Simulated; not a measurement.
# Simulated STM of Pt(110) with every third atom of each close-packed row removed, part 2 of 3

What would an STM show on Pt(110) with every third atom of each close-packed row removed at several biases?

Plane-wave DFT, PBE-D3(BJ), built-in PAW (the session's first sound run).

So far, work function, upper face (eV): step 2 (relaxation) 5.11.

## Step 3: Band densities for the images

This step: plane-wave DFT, PBE-D3(BJ), built-in PAW; Tersoff-Hamann images.

In the Tersoff-Hamann model the current follows the density of the states between the Fermi level and the bias, at the tip's place. That density is a faint tail, so the mesh is dense, empty bands are added and converged tightly, and narrow windows give the spectrum.

Contents of input.yaml:

```yaml
crystal:
  lattice:
    - [3.92, 0.0, 0.0]
    - [0.0, 8.3155757468, 0.0]
    - [0.0, 0.0, 22.5437171645]
  atoms:
    - { symbol: Pt, position: [0.0, 1.7e-09, 0.3770451846] }
    - { symbol: Pt, position: [0.0, 0.3333333317, 0.3770451846] }
    - { symbol: Pt, position: [0.0, 0.6666666667, 0.3770451846] }
    - { symbol: Pt, position: [0.5, 0.1666666667, 0.4385225923] }
    - { symbol: Pt, position: [0.5, 0.5000000017, 0.4385225923] }
    - { symbol: Pt, position: [0.5, 0.8333333317, 0.4385225923] }
    - { symbol: Pt, position: [0.0, -0.0026989838, 0.4983367347] }
    - { symbol: Pt, position: [0.0, 0.3360323171, 0.4983367347] }
    - { symbol: Pt, position: [0.0, 0.6666666667, 0.5067141992] }
    - { symbol: Pt, position: [0.5, 0.1666666667, 0.5639470446] }
    - { symbol: Pt, position: [0.5, 0.5078347059, 0.5681184204] }
    - { symbol: Pt, position: [0.5, 0.8254986274, 0.5681184204] }
    - { symbol: Pt, position: [0.0, -0.002216934, 0.6159580164] }
    - { symbol: Pt, position: [0.0, 0.3355502674, 0.6159580164] }
kpoints:
  mp_grid: { grid: [16, 8, 1] }
hamiltonian:
  xc: pbe
  dispersion: d3bj
scf:
  occupations: { method: fermi_dirac, width: 0.05 }
  convergence: { dr2_threshold: 1.0e-09 }
  n_extra_bands: 28
efield:
  axis: 3
  dipole_correction: true
  ramp_position: 0.97
  ramp_width: 0.06
output:
  band_densities:
    - { e_range: [-0.2, 0] }
    - { e_range: [-0.7, 0] }
    - { e_range: [-1.5, 0] }
    - { e_range: [0, 0.2] }
    - { e_range: [0, 0.7] }
    - { e_range: [0, 1.5] }
    - { e_range: [-2.0, -1.8] }
    - { e_range: [-1.8, -1.6] }
    - { e_range: [-1.6, -1.4] }
    - { e_range: [-1.4, -1.2] }
    - { e_range: [-1.2, -1.0] }
    - { e_range: [-1.0, -0.8] }
    - { e_range: [-0.8, -0.6] }
    - { e_range: [-0.6, -0.4] }
    - { e_range: [-0.4, -0.2] }
    - { e_range: [0.2, 0.4] }
    - { e_range: [0.4, 0.6] }
    - { e_range: [0.6, 0.8] }
    - { e_range: [0.8, 1.0] }
    - { e_range: [1.0, 1.2] }
    - { e_range: [1.2, 1.4] }
    - { e_range: [1.4, 1.6] }
    - { e_range: [1.6, 1.8] }
    - { e_range: [1.8, 2.0] }
  band_residual_tolerance: 0.0001
  dos: { projected: true, e_range: [-5, 4] }
  write_potential: true
  write_density: true
  volumetric_format: npy
```

Started as:

```console
$ dft run input.yaml --threads 4 --pin off --max-ram 6144MiB --backend cpu --events-out ev --progress --plain --runs-dir out
```

Numbers of over 12 decimals in the logs are rounded to 6 here.

Output:

```text
[...]
Crystal: 14 atoms, lattice volume = 734.859 Å³
Basis set: ecut = 420 eV, 14389 PW (Γ)
Bands: 154, of which v1, the nominal top of the filled ones, is band 126 counted from 1 (125 counted from 0)
Symmetry: 4 space group operations
[...]
k-points: 45 of 128
[...]
SCF iter   1: F=—  HF=-175321.263354 eV  |F-HF|=—  |Δ(HF+E_count)|=         —  Δρ=7.77e-3  dr2=3.43e0  ethr=1.77e-3  p=-0.014 e·Å  D=-3.41e-3 V/Å  ΔV_dip=0.08 eV  dr2_dipole=1.02e0  V_vac-E_F(+/−)=5.10/5.02 eV  ⟨swp⟩=8.2  Hψ=29094  notcnv=0  defer=364
[...]
SCF iter  14: F=-175321.202084 eV  HF=-175321.202084 eV  |F-HF|=2.04e-9  |Δ(HF+E_count)|=   7.54e-9  Δρ=1.73e-7  dr2=5.21e-10  ethr=1.00e-12  p=0.025 e·Å  D=6.09e-3 V/Å  ΔV_dip=-0.14 eV  dr2_dipole=1.23e-12  V_vac-E_F(+/−)=5.08/5.22 eV  ⟨swp⟩=19.7  Hψ=28416  notcnv=0
SCF 1 converged in 14 iterations: F = -175321.202084 eV  dr2 = 5.21e-10
[...]
WARN: The input density's exchange-correlation potential varies sharply where the density is thin. Do not read a vacuum level from v_tot or v_xc, or from such a field of the output density. On a cell that repeats whose density bears no net charge and no dipole along the vacuum's axis use v_es (v_loc + v_h of the components); under efield.dipole_correction with no amplitude use v_es + v_field, which holds any external [...]
SCF converged after 14 iterations
Free energy (F): -175321.202084 eV
[...]
Internal energy: -175320.996342 eV  (E = F + TS)
E sigma→0 (E₀):  -175321.099213 eV
Entropy (-TS):   -0.205741 eV (-14.696 meV/atom)
Fermi energy:    2.979410 eV
Dipole field:    D = 0.006091 V/Å  (p = 0.024738 e·Å, saw-weighted, corrected)
Work function:   Φ+ = 5.0822 eV   Φ− = 5.2195 eV
[...]
--- Band table (eV; the first three rows and the last of 45) ---
  k-point 0: bands = [... 122 lower, 2.7463, 2.7690, 2.7696, 2.8873, 3.1035, 3.1461, 3.2076, 3.2463, ... 24 higher]
  k-point 1: bands = [... 122 lower, 2.7892, 2.8234, 2.8697, 3.0943, 3.0961, 3.1318, 3.2348, 3.2845, ... 24 higher]
  k-point 2: bands = [... 122 lower, 2.7982, 2.8655, 2.9142, 3.0286, 3.1580, 3.1640, 3.2107, 3.5888, ... 24 higher]
  k-point 44: bands = [... 122 lower, 2.8277, 2.8284, 2.9668, 3.0139, 3.1089, 3.1364, 3.1962, 3.2250, ... 24 higher]
--- Band densities, each state counted as filled ---
  window                                       electrons  max residual (eV)  cut levels
  e_range: [-0.2, 0]                            5.328125             3.8e-6           0
  e_range: [-0.7, 0]                           19.531250             3.8e-6           0
  e_range: [-1.5, 0]                           39.421875             3.8e-6           0
  e_range: [0, 0.2]                             4.890625             3.7e-5           0
  e_range: [0, 0.7]                            10.796875             3.7e-5           0
  e_range: [0, 1.5]                            14.312500             3.7e-5           0
  e_range: [-2, -1.8]                           4.890625             1.4e-6           0
  e_range: [-1.8, -1.6]                         3.687500             1.4e-6           0
  e_range: [-1.6, -1.4]                         4.953125             1.6e-6           0
  e_range: [-1.4, -1.2]                         5.421875             1.6e-6           0
  e_range: [-1.2, -1]                           5.156250             2.3e-6           0
  e_range: [-1, -0.8]                           4.125000             1.8e-6           0
  e_range: [-0.8, -0.6]                         4.828125             2.2e-6           0
  e_range: [-0.6, -0.4]                         6.234375             1.9e-6           0
  e_range: [-0.4, -0.2]                         5.421875             2.3e-6           0
  e_range: [0.2, 0.4]                           3.343750             3.4e-5           0
  e_range: [0.4, 0.6]                           1.656250             2.9e-5           0
  e_range: [0.6, 0.8]                           1.437500             2.5e-5           0
  e_range: [0.8, 1]                             0.812500             2.2e-5           0
  e_range: [1, 1.2]                             0.734375             3.7e-5           0
  e_range: [1.2, 1.4]                           0.875000             2.7e-5           0
  e_range: [1.4, 1.6]                           1.046875             2.8e-5           0
  e_range: [1.6, 1.8]                           0.640625             3.8e-5           0
  e_range: [1.8, 2]                             0.812500             4.4e-5           0
```

Elapsed: 3.6 min, on 4 threads of Arm Neoverse V2, shared host; peak memory 4.3 GiB; 14 min of CPU time.

The column dr2 measures how far the density is from self-consistency, as an energy; F and HF (Harris–Foulkes) agree once it is small.

Numbers from this step:

```yaml
energy_at_zero_smearing: -175321.0992 eV
work_function_upper_face: 5.082 eV
work_function_lower_face: 5.219 eV
dipole_along_the_normal: 0.02474 e·Å
decay_constant_at_minus_0p2_v: 1.350 Å⁻¹
decay_constant_at_minus_0p7_v: 1.346 Å⁻¹
decay_constant_at_minus_1p5_v: 1.354 Å⁻¹
decay_constant_at_plus_0p2_v: 1.158 Å⁻¹
decay_constant_at_plus_0p7_v: 1.154 Å⁻¹
decay_constant_at_plus_1p5_v: 1.152 Å⁻¹
step_between_the_vacuum_levels: -0.1373 eV
```

Tip height over the top atom over a1 and a2. Constant current at the density 1.362e-04 e/Å^3, sample bias +1.5 V.

Values in Å, 12 rows by 16 columns, each cell a mean:
```
3.69 3.68 3.66 3.63 3.59 3.56 3.52 3.49 3.49 3.50 3.53 3.57 3.61 3.65 3.67 3.69
3.53 3.52 3.51 3.47 3.44 3.40 3.36 3.34 3.33 3.34 3.38 3.41 3.45 3.49 3.51 3.53
3.23 3.23 3.21 3.18 3.15 3.11 3.08 3.06 3.06 3.07 3.09 3.13 3.16 3.19 3.22 3.23
2.96 2.96 2.94 2.92 2.90 2.88 2.86 2.84 2.84 2.85 2.86 2.89 2.91 2.93 2.95 2.96
3.05 3.05 3.03 3.01 2.98 2.95 2.93 2.91 2.91 2.92 2.94 2.96 2.99 3.02 3.04 3.05
3.36 3.35 3.34 3.30 3.27 3.23 3.20 3.18 3.17 3.18 3.21 3.25 3.28 3.32 3.34 3.36
3.61 3.60 3.59 3.55 3.52 3.48 3.44 3.42 3.41 3.42 3.45 3.49 3.53 3.57 3.59 3.61
3.72 3.72 3.70 3.66 3.63 3.59 3.55 3.52 3.52 3.53 3.57 3.60 3.64 3.68 3.70 3.72
3.74 3.73 3.71 3.68 3.64 3.60 3.56 3.54 3.53 3.55 3.58 3.62 3.66 3.69 3.72 3.73
3.71 3.70 3.68 3.65 3.61 3.57 3.54 3.51 3.51 3.52 3.55 3.59 3.63 3.66 3.69 3.71
3.72 3.71 3.69 3.66 3.62 3.58 3.55 3.52 3.52 3.53 3.56 3.60 3.64 3.68 3.70 3.72
3.74 3.73 3.71 3.68 3.65 3.61 3.57 3.54 3.54 3.55 3.58 3.62 3.66 3.70 3.72 3.74
```
Columns: a1 from 0 to 0.963; rows upwards: a2 from 0 to 0.967.

Tip height over the top atom over a1 and a2. Constant current at the density 9.902e-06 e/Å^3, sample bias -0.2 V.

Values in Å, 12 rows by 16 columns, each cell a mean:
```
3.78 3.77 3.73 3.67 3.59 3.49 3.38 3.28 3.26 3.31 3.43 3.53 3.62 3.70 3.75 3.78
3.59 3.57 3.54 3.47 3.39 3.29 3.17 3.07 3.05 3.11 3.22 3.33 3.43 3.50 3.55 3.58
3.16 3.15 3.11 3.04 2.96 2.86 2.75 2.66 2.64 2.69 2.79 2.90 2.99 3.08 3.13 3.16
2.60 2.59 2.56 2.51 2.46 2.40 2.35 2.32 2.32 2.33 2.37 2.42 2.48 2.53 2.57 2.60
2.82 2.81 2.77 2.71 2.64 2.56 2.48 2.43 2.42 2.45 2.51 2.59 2.67 2.74 2.79 2.82
3.36 3.34 3.31 3.24 3.15 3.05 2.93 2.84 2.82 2.87 2.98 3.09 3.19 3.27 3.32 3.35
3.69 3.67 3.64 3.57 3.49 3.39 3.28 3.18 3.16 3.21 3.33 3.43 3.53 3.61 3.65 3.68
3.82 3.81 3.77 3.71 3.63 3.53 3.42 3.32 3.30 3.35 3.46 3.57 3.66 3.74 3.79 3.81
3.84 3.82 3.79 3.72 3.64 3.54 3.42 3.33 3.30 3.36 3.47 3.58 3.68 3.75 3.80 3.83
3.80 3.79 3.75 3.69 3.60 3.50 3.38 3.29 3.26 3.32 3.43 3.54 3.64 3.72 3.77 3.80
3.82 3.80 3.76 3.70 3.62 3.52 3.40 3.30 3.28 3.33 3.45 3.56 3.65 3.73 3.78 3.81
3.84 3.83 3.79 3.73 3.65 3.55 3.43 3.34 3.31 3.37 3.48 3.59 3.68 3.76 3.81 3.84
```
Columns: a1 from 0 to 0.963; rows upwards: a2 from 0 to 0.967.

Tip height over the top atom over a1 and a2. Constant current at the density 2.333e-05 e/Å^3, sample bias -0.7 V.

Ten even steps from '_' (2.64 Å) to '@' (3.77 Å), each cell a mean:
```
@@@@@@@@@@@@%%%%%%%%################%%%%%%%%@@@@@@@@@@
@@@@%%%%%%%%%%%%########********########%%%%%%%%%%%%@@
%%%%%%##########********++++++++********##########%%%%
************++++++++================++++++++**********
++==============--------::::::::--------==============
::::::::::::::............................::::::::::::
______________________________________________________
....________________________________________________..
----::::::::::::........................::::::::::::--
++++++==========--------::::::::--------==========++++
**************++++++================++++++************
%%%%%%%%########********++++++++********########%%%%%%
@@@@@@%%%%%%%%%%########********########%%%%%%%%%%@@@@
@@@@@@@@@@@@%%%%%%%%################%%%%%%%%@@@@@@@@@@
@@@@@@@@@@@@@@%%%%%%%%############%%%%%%%%@@@@@@@@@@@@
@@@@@@@@@@@@@@%%%%%%%%############%%%%%%%%@@@@@@@@@@@@
@@@@@@@@@@@@@@%%%%%%################%%%%%%@@@@@@@@@@@@
@@@@@@@@@@@@%%%%%%%%################%%%%%%%%@@@@@@@@@@
@@@@@@@@@@@@%%%%%%%%################%%%%%%%%@@@@@@@@@@
@@@@@@@@@@@@@@%%%%%%################%%%%%%@@@@@@@@@@@@
@@@@@@@@@@@@@@%%%%%%%%############%%%%%%%%@@@@@@@@@@@@
@@@@@@@@@@@@@@%%%%%%%%############%%%%%%%%@@@@@@@@@@@@
```
Columns: a1 from 0 to 0.963; rows upwards: a2 from 0 to 0.967.

Tip height over the top atom over a1 and a2. Constant current at the density 4.895e-05 e/Å^3, sample bias -1.5 V.

Values in Å, 12 rows by 16 columns, each cell a mean:
```
3.67 3.66 3.64 3.61 3.57 3.53 3.49 3.46 3.45 3.47 3.50 3.55 3.59 3.63 3.65 3.67
3.52 3.52 3.50 3.47 3.43 3.39 3.36 3.33 3.33 3.34 3.37 3.41 3.45 3.48 3.51 3.52
3.26 3.25 3.24 3.21 3.18 3.16 3.13 3.12 3.11 3.12 3.14 3.17 3.20 3.22 3.24 3.25
3.00 2.99 2.99 2.98 2.97 2.96 2.95 2.94 2.94 2.95 2.95 2.96 2.97 2.98 2.99 3.00
3.09 3.08 3.07 3.06 3.04 3.02 3.01 3.00 3.00 3.00 3.01 3.03 3.05 3.06 3.08 3.08
3.37 3.36 3.35 3.32 3.29 3.26 3.22 3.20 3.20 3.21 3.24 3.27 3.30 3.33 3.36 3.37
3.60 3.59 3.57 3.54 3.50 3.46 3.42 3.40 3.39 3.40 3.44 3.48 3.52 3.55 3.58 3.59
3.71 3.70 3.68 3.64 3.60 3.56 3.52 3.49 3.48 3.50 3.53 3.58 3.62 3.66 3.69 3.70
3.74 3.73 3.71 3.67 3.63 3.58 3.53 3.49 3.49 3.51 3.55 3.60 3.65 3.69 3.72 3.74
3.74 3.73 3.70 3.66 3.61 3.56 3.51 3.47 3.46 3.48 3.53 3.58 3.64 3.68 3.71 3.73
3.74 3.73 3.71 3.67 3.62 3.57 3.52 3.48 3.47 3.49 3.54 3.59 3.64 3.69 3.72 3.73
3.74 3.73 3.71 3.67 3.63 3.58 3.53 3.50 3.49 3.51 3.55 3.60 3.65 3.69 3.71 3.73
```
Columns: a1 from 0 to 0.963; rows upwards: a2 from 0 to 0.967.

Density over a1 and a2. Constant height 3.5 Å over the top atom, sample bias -0.7 V.

Ten even steps from '0' (0.33 × 1e-5 e/Å³) to '9' (5.04 × 1e-5 e/Å³), each cell a mean:
```
888877665544333344556677888
777666554433333333445566677
555444433322222222333444455
333222221111111111112222233
111111111000000000011111111
000000000000000000000000000
000000000000000000000000000
000000000000000000000000000
000000000000000000000000000
111111111000000000011111111
333222222111111111122222233
555544433322222222333444555
777666554433333333445566677
988887665544433444556678888
999988766554444445566788999
999988766554444445566788999
999887765544433444556778899
888877665444333344456677888
888877665544333344556677888
999887765544433444556778899
999988766554444445566788999
999988766554444445566788999
```
Columns: a1 from 0 to 0.963; rows upwards: a2 from 0 to 0.967.

The local density of states 4 A over the top atom by energy, zero at the Fermi level; values in e/(Å³ eV):

```csv
energy (eV),mean over the cell,over Pt (atom 13)
-1.90,3.0e-6,5.1e-6
-1.70,2.8e-6,4.5e-6
-1.50,6.2e-6,1.0e-5
-1.30,9.7e-6,1.6e-5
-1.10,8.3e-6,1.3e-5
-0.90,7.3e-6,1.1e-5
-0.70,6.5e-6,1.1e-5
-0.50,7.2e-6,9.9e-6
-0.30,7.1e-6,1.3e-5
-0.10,1.3e-5,3.2e-5
0.10,5.6e-5,9.7e-5
0.30,5.3e-5,9.2e-5
0.50,2.4e-5,3.7e-5
0.70,2.3e-5,3.8e-5
0.90,1.5e-5,2.3e-5
1.10,1.5e-5,2.4e-5
1.30,1.4e-5,2.4e-5
1.50,2.6e-5,4.2e-5
1.70,9.8e-6,1.5e-5
1.90,3.8e-5,6.2e-5
```

States from -0.7 to 0 eV. Planar mean of the window's density against height over the top atom:

```csv
height over the top atom (Å),planar mean of the window's density (e/Å³)
1.50,0.00519
1.75,0.00264
2.00,0.00133
2.25,6.7e-4
2.50,3.4e-4
2.75,1.7e-4
3.00,8.9e-5
3.25,4.6e-5
3.50,2.3e-5
3.75,1.2e-5
4.00,6.1e-6
4.25,3.1e-6
4.50,1.6e-6
4.75,8.1e-7
5.00,4.1e-7
5.25,2.1e-7
5.50,1.1e-7
5.75,5.6e-8
6.00,2.9e-8
6.25,1.5e-8
6.50,7.7e-9
6.75,4.0e-9
7.00,2.1e-9
```

Projected DOS per atom over height of the atomic layer and energy from the Fermi level. Layers: Pt3 Pt3 Pt3 Pt3 Pt2 from below.

Ten even steps from '0' (0.15 states/eV) to '9' (2.64 states/eV), each cell a mean:
```
00000
00000
00000
00000
00000
00000
00000
00000
11122
76646
96578
85367
75478
74557
83546
73446
65455
66656
66566
46456
36455
15354
```
Columns: height of the atomic layer (Å) from 8.5 to 13.9 (not evenly spaced); rows upwards: energy from the Fermi level (eV) from -4.97 to 3.92.

Band density in the cb plane at fractional x = 0.000, with atoms of Pt within 0.2 Å of it.

Ten steps, logarithmic in the rise over the least value, from '0' (0.00 Å⁻³) to '9' (0.20 Å⁻³), each cell a mean:
```
00000000001247899962589898527898875310000000
00000000000235688741367875214798654210000000
00000000000112345421124543102566432100000000
00000000000012222210012221001233211000000000
00000000000123566421024554200111100000000000
00000000000235788752136786410000000000000000
00000000001247899862157887531000000000000000
00000000001247899862157887631000000000000000
00000000000246899752146886420000000000000000
00000000000124566531124564210011100000000000
00000000000012222210011221101233211000000000
00000000000112344320123442102566432100000000
00000000000134678741356875214798653210000000
00000000001247889962589888426898875310000000
00000000001357999972599999527999975310000000
00000000001247898862478888426899764210000000
00000000001235677631246764213688543110000000
00000000000122333310013331001244321100000000
00000000000122233210012321000233221100000000
00000000000234666531136654203577532100000000
00000000001246888852368887426799764210000000
00000000001357999972589999528999975310000000
```
Columns run along c (16.0 Å, from fractional 0.13 to 0.84 of the cell), rows up along b (8.3 Å). Atoms in or near the plane, at fractional coordinates: Pt at (0.38, 0.00), Pt at (0.38, 0.33), Pt at (0.38, 0.67), Pt at (0.50, 0.00), Pt at (0.50, 0.34), Pt at (0.51, 0.67), Pt at (0.62, 0.00), Pt at (0.62, 0.34).

Band density in the cb plane at fractional x = 0.000, with atoms of Pt within 0.2 Å of it.

Ten steps, logarithmic in the rise over the least value, from '0' (0.00 × 1e-1 Å⁻³) to '9' (8.35 × 1e-1 Å⁻³), each cell a mean:
```
00000000000246888852378776326888763100000000
00000000000134677641256764214788643100000000
00000000000112344420123432102466431000000000
00000000000112222210011221001233211000000000
00000000001234555431023554210111100000000000
00000000001246788752146776531000000000000000
00000000001358999974268888741000000000000000
00000000001368999974269888742000000000000000
00000000001357888862146776531000000000000000
00000000001234566531024554210011100000000000
00000000000122222210011221101223210000000000
00000000000112334320023332102455431000000000
00000000000124677641246664214788642100000000
00000000000236888852368776326888763100000000
00000000000246889862378887426898864200000000
00000000000236888752257776315898753100000000
00000000000124666531135654213677542100000000
00000000000112333210012321001233221000000000
00000000000112233210012221001222221000000000
00000000000124566531135553113576532100000000
00000000000136788751257776315788753100000000
00000000000246889862378887426898864200000000
```
Columns run along c (16.0 Å, from fractional 0.13 to 0.84 of the cell), rows up along b (8.3 Å). Atoms in or near the plane, at fractional coordinates: Pt at (0.38, 0.00), Pt at (0.38, 0.33), Pt at (0.38, 0.67), Pt at (0.50, 0.00), Pt at (0.50, 0.34), Pt at (0.51, 0.67), Pt at (0.62, 0.00), Pt at (0.62, 0.34).

Band density in the cb plane at fractional x = 0.000, with atoms of Pt within 0.2 Å of it.

Ten steps, logarithmic in the rise over the least value, from '0' (0.0 Å⁻³) to '9' (1.3 Å⁻³), each cell a mean:
```
00000000001247999963378887337999864200000000
00000000000235777752357776325789853100000000
00000000000124455421134443113566642100000000
00000000000123333210012232111234321000000000
00000000000234566531124554321122210000000000
00000000001246888863247887531111000000000000
00000000001358999974369888742000000000000000
00000000001358999974369989742000000000000000
00000000001247888863257887631100000000000000
00000000001235666541124665321111110000000000
00000000000123333210012332111233321000000000
00000000000123444321123443113456542100000000
00000000000235777742257775225789853100000000
00000000001247899863378887337999864200000000
00000000001247899973368887337999864210000000
00000000001246889863368887336999864200000000
00000000000135677641246665225787653100000000
00000000000123444320123332102344332100000000
00000000000123333310123332101333332100000000
00000000000135666641146664214777643100000000
00000000001246888862368886326999864200000000
00000000001247899973368887437999864210000000
```
Columns run along c (16.0 Å, from fractional 0.13 to 0.84 of the cell), rows up along b (8.3 Å). Atoms in or near the plane, at fractional coordinates: Pt at (0.38, 0.00), Pt at (0.38, 0.33), Pt at (0.38, 0.67), Pt at (0.50, 0.00), Pt at (0.50, 0.34), Pt at (0.51, 0.67), Pt at (0.62, 0.00), Pt at (0.62, 0.34).

By hand: a state at energy E under a flat barrier decays with κ = 0.512 √(barrier in eV) Å⁻¹. For the window at +0.2 V the mean barrier is 5.08 − (+0.10) = 4.98 eV, so κ = 1.14 Å⁻¹ for states at the zone centre; the fit gives 1.16 Å⁻¹. The two agree.

Over the biases and setpoints the corrugation runs from 0.83 to 1.6 Å.

[end of part 2 of 3]

[Logs are printed without paths, hosts, clocks, repeated set-up lines and the standing remarks that a program may print on its own settings, such as how far it seeks lower states.]

[Hosts, paths, dates, database ids (printed as entryN), source tags and the programs' standing remarks are cut or masked in the printed files.]
